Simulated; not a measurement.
# 1T-NbSSe bilayer (AA) in a perpendicular field

Wanted: the out-of-plane response of the 1T-NbSSe bilayer (AA). A positive field points along +c.

Calculated with an electronic-structure code; plane-wave DFT, PBE-D3(BJ), built-in PAW.

Report form: the programs' logs are mostly left out.

## (1) The starting structure

The cell holds 6 atoms: 2 Se, 2 Nb and 2 S. Its edges and angles: a = 3.405 Å, b = 3.405 Å, c = 50.976 Å, α = 90.0°, β = 90.0°, γ = 120.0°. Regions: layer 1: 1T-NbSSe, 3 atoms (1 Se, 1 Nb and 1 S); layer 2: 1T-NbSSe, 3 atoms (1 Se, 1 Nb and 1 S). Vacuum lies along c.

## (2) Relaxation

The starting cell is a guess, so the in-plane lattice and the atoms are relaxed first, with the slab cut off from its images along the normal.

The input, input.yaml:

```yaml
crystal:
  lattice:
    - [3.405, 0.0, 0.0]
    - [-1.7025, 2.9488164999, 0.0]
    - [0.0, 0.0, 50.9755475356]
  atoms:
    - { symbol: Se, position: [0.6666666667, 0.3333333333, 0.4021536009] }
    - { symbol: Nb, position: [0.0, 0.0, 0.4383459151], spin: 1.0 }
    - { symbol: S, position: [0.3333333333, 0.6666666667, 0.4700836955] }
    - { symbol: Se, position: [0.6666666667, 0.3333333333, 0.5299163045] }
    - { symbol: Nb, position: [0.0, 0.0, 0.5661086187], spin: -1.0 }
    - { symbol: S, position: [0.3333333333, 0.6666666667, 0.5978463991] }
  periodic: [true, true, false]
magnetization:
  spin_polarized: true
kpoints:
  mp_grid: { grid: [12, 12, 1] }
hamiltonian:
  xc: pbe
  dispersion: d3bj
scf:
  occupations: { method: fermi_dirac, width: 0.05 }
  convergence: { dr2_threshold: 1.0e-09 }
relax:
  f_tol: 0.004
  max_steps: 90
  cell: {}
output:
  write_potential: true
  write_density: true
  volumetric_format: npy
```

Launch:

```bash
dft run input.yaml --threads 4 --pin off --max-ram 6144MiB --backend cpu --events-out ev --progress --plain --runs-dir out
```

Elapsed: 1.9 min, on 4 threads of AMD EPYC 9R14 (Zen 4), shared host; peak memory 1.4 GiB.

The steps of the relaxation:

```
step  energy less that of the first step (eV)  largest force component (eV/Å)  volume (Å³)
   1                                   0.0000                          1.4806       511.83
   2                                  -0.2306                          1.4469       504.49
   3                                  -0.3982                          0.1315       505.37
   4                                  -0.4227                          0.1566       502.63
   5                                  -0.4251                          0.0231       504.39
   6                                  -0.4255                          0.0336       504.28
   7                                  -0.4256                          0.0011       504.26
  8*                                  -0.4254                          0.0011       504.26
```

Relaxation steps marked * repeat the geometry before them on a plane-wave basis chosen anew for their cell, so energy and pressure can jump there.

Forces are held to the 6 operations that the run works with; a distortion that breaks them can't arise in this run.

| cell as run | before | after | change |
| --- | --- | --- | --- |
| a (Å) | 3.405 | 3.380 | -0.7 % |
| b (Å) | 3.405 | 3.380 | -0.7 % |

The atoms that moved most (Å, along periodic axes as changes of fractional coordinates times the final cell, across vacuum about the mean position):

| atom | dx | dy | dz | length |
| --- | --- | --- | --- | --- |
| Se1 | 0.000 | 0.000 | 0.401 | 0.401 |
| S6 | 0.000 | 0.000 | -0.396 | 0.396 |
| Nb5 | 0.000 | 0.000 | -0.299 | 0.299 |
| Nb2 | 0.000 | 0.000 | 0.285 | 0.285 |
| S3 | 0.000 | 0.000 | 0.177 | 0.177 |
| Se4 | 0.000 | 0.000 | -0.169 | 0.169 |

Final coordinates:

```cif
data_structure
_symmetry_space_group_name_H-M 'P 1'
_symmetry_Int_Tables_number 1
_cell_length_a 3.3797
_cell_length_b 3.3797
_cell_length_c 50.9755
_cell_angle_alpha 90.000
_cell_angle_beta 90.000
_cell_angle_gamma 120.000
_cell_volume 504.26
loop_
_atom_site_label
_atom_site_type_symbol
_atom_site_fract_x
_atom_site_fract_y
_atom_site_fract_z
_atom_site_occupancy
Se1 Se 0.66667 0.33333 0.41002 1
Nb2 Nb 0.00000 0.00000 0.44393 1
S3 S 0.33333 0.66667 0.47356 1
Se4 Se 0.66667 0.33333 0.52661 1
Nb5 Nb 0.00000 0.00000 0.56024 1
S6 S 0.33333 0.66667 0.59008 1
```

Numbers from this step:

```yaml
energy_at_zero_smearing: -21854.6583 eV
```

The lattice constant a goes from 3.405 to 3.380 Å.

## (3) Atoms held, field 0, start network

A sawtooth potential applies the field, turning back in the middle of the vacuum. With the dipole correction the typed value is the field outside the slab. The induced dipole is small, so the SCF threshold is tight.

The cell differs from the one that the last finished run ended in (c 50.976 → 27.178 Å).

The input, input.yaml:

```yaml
crystal:
  lattice:
    - [3.379715525, 0.0, 0.0]
    - [-1.6898577625, 2.9269195022, 0.0]
    - [0.0, 0.0, 27.1783427966]
  atoms:
    - { symbol: Se, position: [0.6666666667, 0.3333333333, 0.3311460183] }
    - { symbol: Nb, position: [0.0, 0.0, 0.3947473295] }
    - { symbol: S, position: [0.3333333333, 0.6666666667, 0.4503202249] }
    - { symbol: Se, position: [0.6666666667, 0.3333333333, 0.5498138449] }
    - { symbol: Nb, position: [0.0, 0.0, 0.6128947198] }
    - { symbol: S, position: [0.3333333333, 0.6666666667, 0.6688539817] }
kpoints:
  mp_grid: { grid: [18, 18, 1] }
  band_path:
    path: [[0, 0, 0], [0.5, 0, 0], [0.33333333, 0.33333333, 0], [0, 0, 0]]
    npoints: 16
hamiltonian:
  xc: pbe
  dispersion: d3bj
scf:
  occupations: { method: fermi_dirac, width: 0.05 }
  convergence: { dr2_threshold: 1.0e-10 }
efield:
  axis: 3
  dipole_correction: true
  ramp_position: 0.97
  ramp_width: 0.06
  amplitude: 0
output:
  dos: { projected: true, e_range: [-6, 5] }
  bader: true
  write_potential: true
  write_density: true
  volumetric_format: npy
  elf: true
```

Wall time 19 s (4 threads); peak memory 0.92 GiB; 72 s of CPU time.

This step gave:

- energy at zero smearing: -21854.6626 eV
- work function, upper face: 5.371 eV
- work function, lower face: 4.899 eV
- dipole along the normal: -0.02582 e·Å
- step between the vacuum levels: 0.4724 eV

Running mean over a fixed 2.7 Å (it still follows the layers) of the planar mean; the ramp of the sawtooth is left out. The electron's electrostatic potential energy less the Fermi level by z:

```csv
z (Å),electron's electrostatic potential energy less the Fermi level (eV)
4,4.90
5,4.90
6,4.85
7,3.99
8,0.709
9,-3.56
10,-9.25
11,-10.2
12,-7.03
13,-1.70
14,-0.788
15,-4.10
16,-9.44
17,-10.2
18,-6.28
19,-0.100
20,4.22
21,5.32
22,5.37
23,5.37
24,5.37
```

The density of states has structure finer than the step of the table below, so its rows give means over 0.2 eV, whole bins alone (the curve runs from -6 to 1.99 eV). Peaks (eV: height): -4.84: 18.4, -4.46: 13.3, -3.55: 15.5, -3.41: 15.1, -3.33: 12.0, -3.19: 11.7, -2.11: 11.2.

Table of density of states by energy, zero at the Fermi level; means over each step:

```csv
energy (eV),density of states (states/eV a cell)
-5.8,2.32
-5.6,2.72
-5.4,4.53
-5.2,4.11
-5.0,2.85
-4.8,7.58
-4.6,5.71
-4.4,4.92
-4.2,2.35
-4.0,5.28
-3.8,7.14
-3.6,8.26
-3.4,10.1
-3.2,8.79
-3.0,3.87
-2.8,4.53
-2.6,4.96
-2.4,4.71
-2.2,5.65
-2.0,4.36
-1.8,3.46
-1.6,4.06
-1.4,3.33
-1.2,2.03
-1.0,1.33
-0.8,1.67
-0.6,2.18
-0.4,2.46
-0.2,2.91
0.0,4.35
0.2,3.69
0.4,1.92
0.6,1.59
0.8,3.76
1.0,4.31
1.2,4.32
1.4,4.22
1.6,4.59
1.8,4.73
```

Projected DOS per atom over height of the atomic layer and energy from the Fermi level. Layers: Se Nb S Se Nb S from below.

Ten even steps from '_' (0.15 states/eV) to '@' (1.98 states/eV), each cell a mean:
```
__@@____@@__
..##__..##__
..**__..**..
..--____--__
__--____--__
__++____++..
__--____--__
__..____..__
____________
--....--..::
--....--..::
**::--++..--
++..--==..--
--..::------
==##%%++%%%%
==**%%++++**
----==::--==
==......::==
**====--==**
__..----::..
__--++--::__
__........__
```
Columns: height of the atomic layer (Å) from 9 to 18.2 (not evenly spaced); rows upwards: energy from the Fermi level (eV) from -5.96 to 1.96.

The electronic bands at the labelled points (eV, zero at the Fermi level):

```csv
point,band 31,band 32,band 33,band 34,band 35,band 36,band 37,band 38
Γ,-0.05,-0.05,0.05,0.05,0.05,0.09,0.09,0.14
halfway,-2.14,-1.57,-1.40,-1.25,-0.53,-0.32,1.17,1.45
M,-2.80,-2.09,-1.40,-1.14,-1.13,-0.88,2.02,2.02
halfway,-3.09,-2.81,-2.59,-2.33,-0.03,0.32,1.77,1.89
K,-3.18,-3.17,-3.16,-2.89,1.10,1.14,1.48,1.50
halfway,-2.54,-2.46,-1.80,-1.58,0.06,0.26,0.77,1.03
Γ,-0.05,-0.05,0.05,0.05,0.05,0.09,0.09,0.14
```

Valence density in the ca plane at fractional y = 0.000, with atoms of Nb within 0.2 Å of it. It is the smooth field of the valence electrons, not physical close to the nuclei.

Ten steps, logarithmic in the rise over the least value, from '0' (0.0 e/Å³) to '9' (4.9 e/Å³), each cell a mean:
```
00000000000000000112336999853211001223589996
00000000000000000123345788643321112233468875
00000000000000001234444455444432123344445544
00000000000000001244544333445442223455433334
00000000000000001345544333445543223455433334
00000000000000001234444444444432223444444444
00000000000000001123444677544321112334457764
00000000000000000122336899853221011233589986
00000000000000000012247999953211001223599997
```
Columns run along c (16.0 Å, from fractional 0.07 to 0.66 of the cell), rows up along a (3.4 Å). Atoms in or near the plane, at fractional coordinates: Nb at (0.39, 0.00), Nb at (0.61, 0.00).

Electrostatic potential energy in the ca plane at fractional y = 0.000, with atoms of Nb within 0.2 Å of it. With pseudopotentials it is smooth inside the atoms' cores, unlike the true potential.

Ten even steps from '0' (-66 eV) to '9' (7 eV), each cell a mean:
```
99999999999999999999986100279999999999720015
99999999999999999999997523589999999999853247
99999999999999999999998877889999999999887788
99999999999999999998889999998899999888999999
99999999999999999988889999998899999888999999
99999999999999999998899888899999999888988889
99999999999999999999998655789999999999875568
99999999999999999999986201479999999999741026
99999999999999999999985000169999999999610005
```
Columns run along c (16.0 Å, from fractional 0.07 to 0.66 of the cell; values clipped at the 3rd and 97th percentile), rows up along a (3.4 Å). Atoms in or near the plane, at fractional coordinates: Nb at (0.39, 0.00), Nb at (0.61, 0.00).

ELF in the ca plane at fractional y = 0.000, with atoms of Nb within 0.2 Å of it. It is the smooth field of the valence electrons, not physical close to the nuclei.

Ten even steps from '0' (0.00) to '9' (0.78), each cell a mean:
```
00000000000000122278697211000012225968831110
00000000000012455348873344200134533788524431
00000000000246788632323687510368874232368875
00000000002478999853237999721589986323589998
00000000002579999863347999721589987433699998
00000000001368888742225898621478885222479986
00000000000124666435653466310256753465346653
00000000000001233269995222100013324899722210
00000000000000111287387211000001216835931100
```
Columns run along c (16.0 Å, from fractional 0.13 to 0.72 of the cell), rows up along a (3.4 Å). Atoms in or near the plane, at fractional coordinates: Nb at (0.39, 0.00), Nb at (0.61, 0.00).

The work function of the upper face is 5.37 eV.

## (4) Atoms held, field 0.1 V/Å

Edit input.yaml of step 3 so:

```diff
@@ -26,8 +26,6 @@
   dipole_correction: true
-  ramp_position: 0.97
-  ramp_width: 0.06
-  amplitude: 0
+  ramp_position: 0.954
+  ramp_width: 0.0865
+  amplitude: 0.1
 output:
-  dos: { projected: true, e_range: [-6, 5] }
-  bader: true
   write_potential: true
@@ -35,2 +33 @@
   volumetric_format: npy
-  elf: true
```

Run time: 11 s. Hardware: 4 threads; peak memory 0.88 GiB.

The dipole is 0.0358 e·Å, 0.0617 e·Å from its value without field.

## (5) Single point, field -0.1 V/Å

Edit input.yaml of step 4 so:

```diff
@@ -28,3 +28,3 @@
   ramp_width: 0.0865
-  amplitude: 0.1
+  amplitude: -0.1
 output:
```

Elapsed: 11 s, on 4 threads; peak memory 0.88 GiB; 42 s of CPU time.

The dipole is -0.0875 e·Å, -0.0617 e·Å from its value without field.

## (6) Single point, field 0.5 V/Å

Edit input.yaml of step 5 so:

```diff
@@ -26,5 +26,5 @@
   dipole_correction: true
-  ramp_position: 0.954
-  ramp_width: 0.0865
-  amplitude: -0.1
+  ramp_position: 0.8939
+  ramp_width: 0.2067
+  amplitude: 0.5
 output:
```

The job ended after 11 s (4 threads; peak memory 0.88 GiB; 42 s of CPU time).

The dipole is 0.283 e·Å, 0.309 e·Å from its value without field.

## (7) Single point, field -0.3 V/Å

Edit input.yaml of step 6 so:

```diff
@@ -26,6 +26,8 @@
   dipole_correction: true
-  ramp_position: 0.8939
-  ramp_width: 0.2067
-  amplitude: 0.5
+  ramp_position: 0.9514
+  ramp_width: 0.0917
+  amplitude: -0.3
 output:
+  dos: { projected: true, e_range: [-6, 5] }
+  bader: true
   write_potential: true
@@ -33 +35,2 @@
   volumetric_format: npy
+  elf: true
```

Elapsed: 19 s, on 4 threads; peak memory 0.9 GiB; 75 s of CPU time.

The dipole is -0.211 e·Å, -0.185 e·Å from its value without field.

## (8) Response, atoms held

This step: plane-wave DFT, PBE-D3(BJ), built-in PAW; response to a field along the normal, atoms held.

The dipoles give the slope, and the difference of two potentials shows where the field is screened.

Numbers from this step:

```
equivalent conductor thickness p/(ε₀AE) : 11.28 Å
distance between the outer atoms        : 9.178 Å
```

The dipole of the cell by applied field:

| applied field (V/Å) | dipole of the cell (e·Å) |
| --- | --- |
| -0.300 | -0.211 |
| -0.100 | -0.0875 |
| 0.000 | -0.0258 |
| 0.100 | 0.0358 |
| 0.500 | 0.283 |

Local field over the applied field, running mean. From the potentials at -0.1 and 0.1 V/Å; running mean over 2.5 Å. Local field over applied field against z:

```csv
z (Å),local field over applied field
4.5,0.998
5.0,0.995
5.5,0.986
6.0,0.963
6.5,0.905
7.0,0.791
7.5,0.631
8.0,0.454
8.5,0.279
9.0,0.136
9.5,0.0599
10.0,0.0291
10.5,0.0177
11.0,0.0171
11.5,0.0164
12.0,0.00608
12.5,-1.4e-4
13.0,-0.00490
13.5,-0.00765
14.0,-0.00877
14.5,-0.00754
15.0,-0.00220
15.5,0.00560
16.0,0.0132
16.5,0.0159
17.0,0.0291
17.5,0.0558
18.0,0.128
18.5,0.262
19.0,0.437
19.5,0.615
20.0,0.782
20.5,0.903
21.0,0.963
21.5,0.987
22.0,0.996
22.5,0.999
23.0,1.000
```

Electrons, planar mean, per unit field. Induced electron density against z:

| z (Å) | induced electron density (e/Å³ per V/Å) |
| --- | --- |
| 4.5 | 6.5e-6 |
| 5.0 | 2.0e-5 |
| 5.5 | 6.1e-5 |
| 6.0 | 1.8e-4 |
| 6.5 | 4.8e-4 |
| 7.0 | 0.00121 |
| 7.5 | 0.00260 |
| 8.0 | 0.00357 |
| 8.5 | 0.00172 |
| 9.0 | 7.7e-4 |
| 9.5 | 7.1e-4 |
| 10.0 | -5.6e-4 |
| 10.5 | -2.0e-4 |
| 11.0 | 2.2e-4 |
| 11.5 | 1.4e-4 |
| 12.0 | 1.5e-4 |
| 12.5 | 1.4e-5 |
| 13.0 | 9.3e-6 |
| 13.5 | 2.7e-6 |
| 14.0 | 3.2e-5 |
| 14.5 | 3.9e-5 |
| 15.0 | -6.4e-5 |
| 15.5 | -1.7e-4 |
| 16.0 | -2.2e-4 |
| 16.5 | -2.6e-4 |
| 17.0 | 7.0e-4 |
| 17.5 | -3.6e-4 |
| 18.0 | -8.6e-4 |
| 18.5 | -0.00138 |
| 19.0 | -0.00372 |
| 19.5 | -0.00284 |
| 20.0 | -0.00128 |
| 20.5 | -4.8e-4 |
| 21.0 | -1.7e-4 |
| 21.5 | -5.5e-5 |
| 22.0 | -1.7e-5 |
| 22.5 | -5.4e-6 |
| 23.0 | -1.7e-6 |

By hand: between -0.1 and 0.1 V/Å the dipole changes by 0.1233 e·Å, a slope of 0.6166 e·Å²/V. A perfect conductor of thickness t has p = ε₀AEt, so t = 180.95 × 0.6166 / 9.892 = 11.28 Å (e/ε₀ = 180.95 V·Å, A in Å²).

The induced dipole is that of a conductor 11.28 Å thick.

## (9) Field on, atoms free, field 0.1 V/Å

This step: plane-wave DFT, PBE-D3(BJ), built-in PAW.

Now the atoms may follow the field. A weak field makes forces of meV/Å to tens of meV/Å, so the force tolerance is set well below the usual one.

input.yaml, the sections that differ from step 7:

```yaml
kpoints:
  mp_grid: { grid: [12, 12, 1] }
efield:
  axis: 3
  dipole_correction: true
  ramp_position: 0.954
  ramp_width: 0.0865
  amplitude: 0.1
relax:
  f_tol: 0.001
  max_steps: 60
output:
  write_potential: true
  write_density: true
  volumetric_format: npy
# crystal, hamiltonian, scf: as in step 7
```

The job ended after 12 s (4 threads; peak memory 0.71 GiB; 46 s of CPU time).

No atom moved by 0.005 Å in the relaxation.

Numbers from this step:

| Property | Result |
| --- | --- |
| energy at zero smearing | -21854.6609 eV |
| dipole along the normal | 0.03532 e·Å |

The relaxation took 5 steps and lowered the energy by 5.2e-6 eV; the largest force on the free atoms ends at 3.0e-5 eV/Å.

The dipole is 0.0353 e·Å, 0.0611 e·Å from its value without field.

## (10) Relaxing in the field, field -0.1 V/Å

The opposite sign, again from the field-free geometry; the difference of the two cancels what relaxes without a field.

Edit input.yaml of step 9 so:

```diff
@@ -25,3 +25,3 @@
   ramp_width: 0.0865
-  amplitude: 0.1
+  amplitude: -0.1
 relax:
```

Elapsed: 8.9 s, on 4 threads; peak memory 0.71 GiB; 34 s of CPU time.

No atom moved by 0.005 Å in the relaxation.

This step gave:

```yaml
energy_at_zero_smearing: -21854.6663 eV
dipole_along_the_normal: -0.08813 e·Å
```

The relaxation took 3 steps and lowered the energy by 4.6e-6 eV; the largest force on the free atoms ends at 3.9e-4 eV/Å.

The dipole is -0.0881 e·Å, -0.0623 e·Å from its value without field.

[end of part 1 of 2]

[Logs are printed without paths, hosts, clocks, repeated set-up lines and the standing remarks that a program may print on its own settings, such as how far it seeks lower states.]

[Hosts, paths, dates, database ids (printed as entryN), source tags and the programs' standing remarks are cut or masked in the printed files.]

[Maps of the electrostatic potential energy from the program leave out the sawtooth potential of an applied field or a dipole correction, so their vacuum need not be flat; planar profiles and work functions include it.]
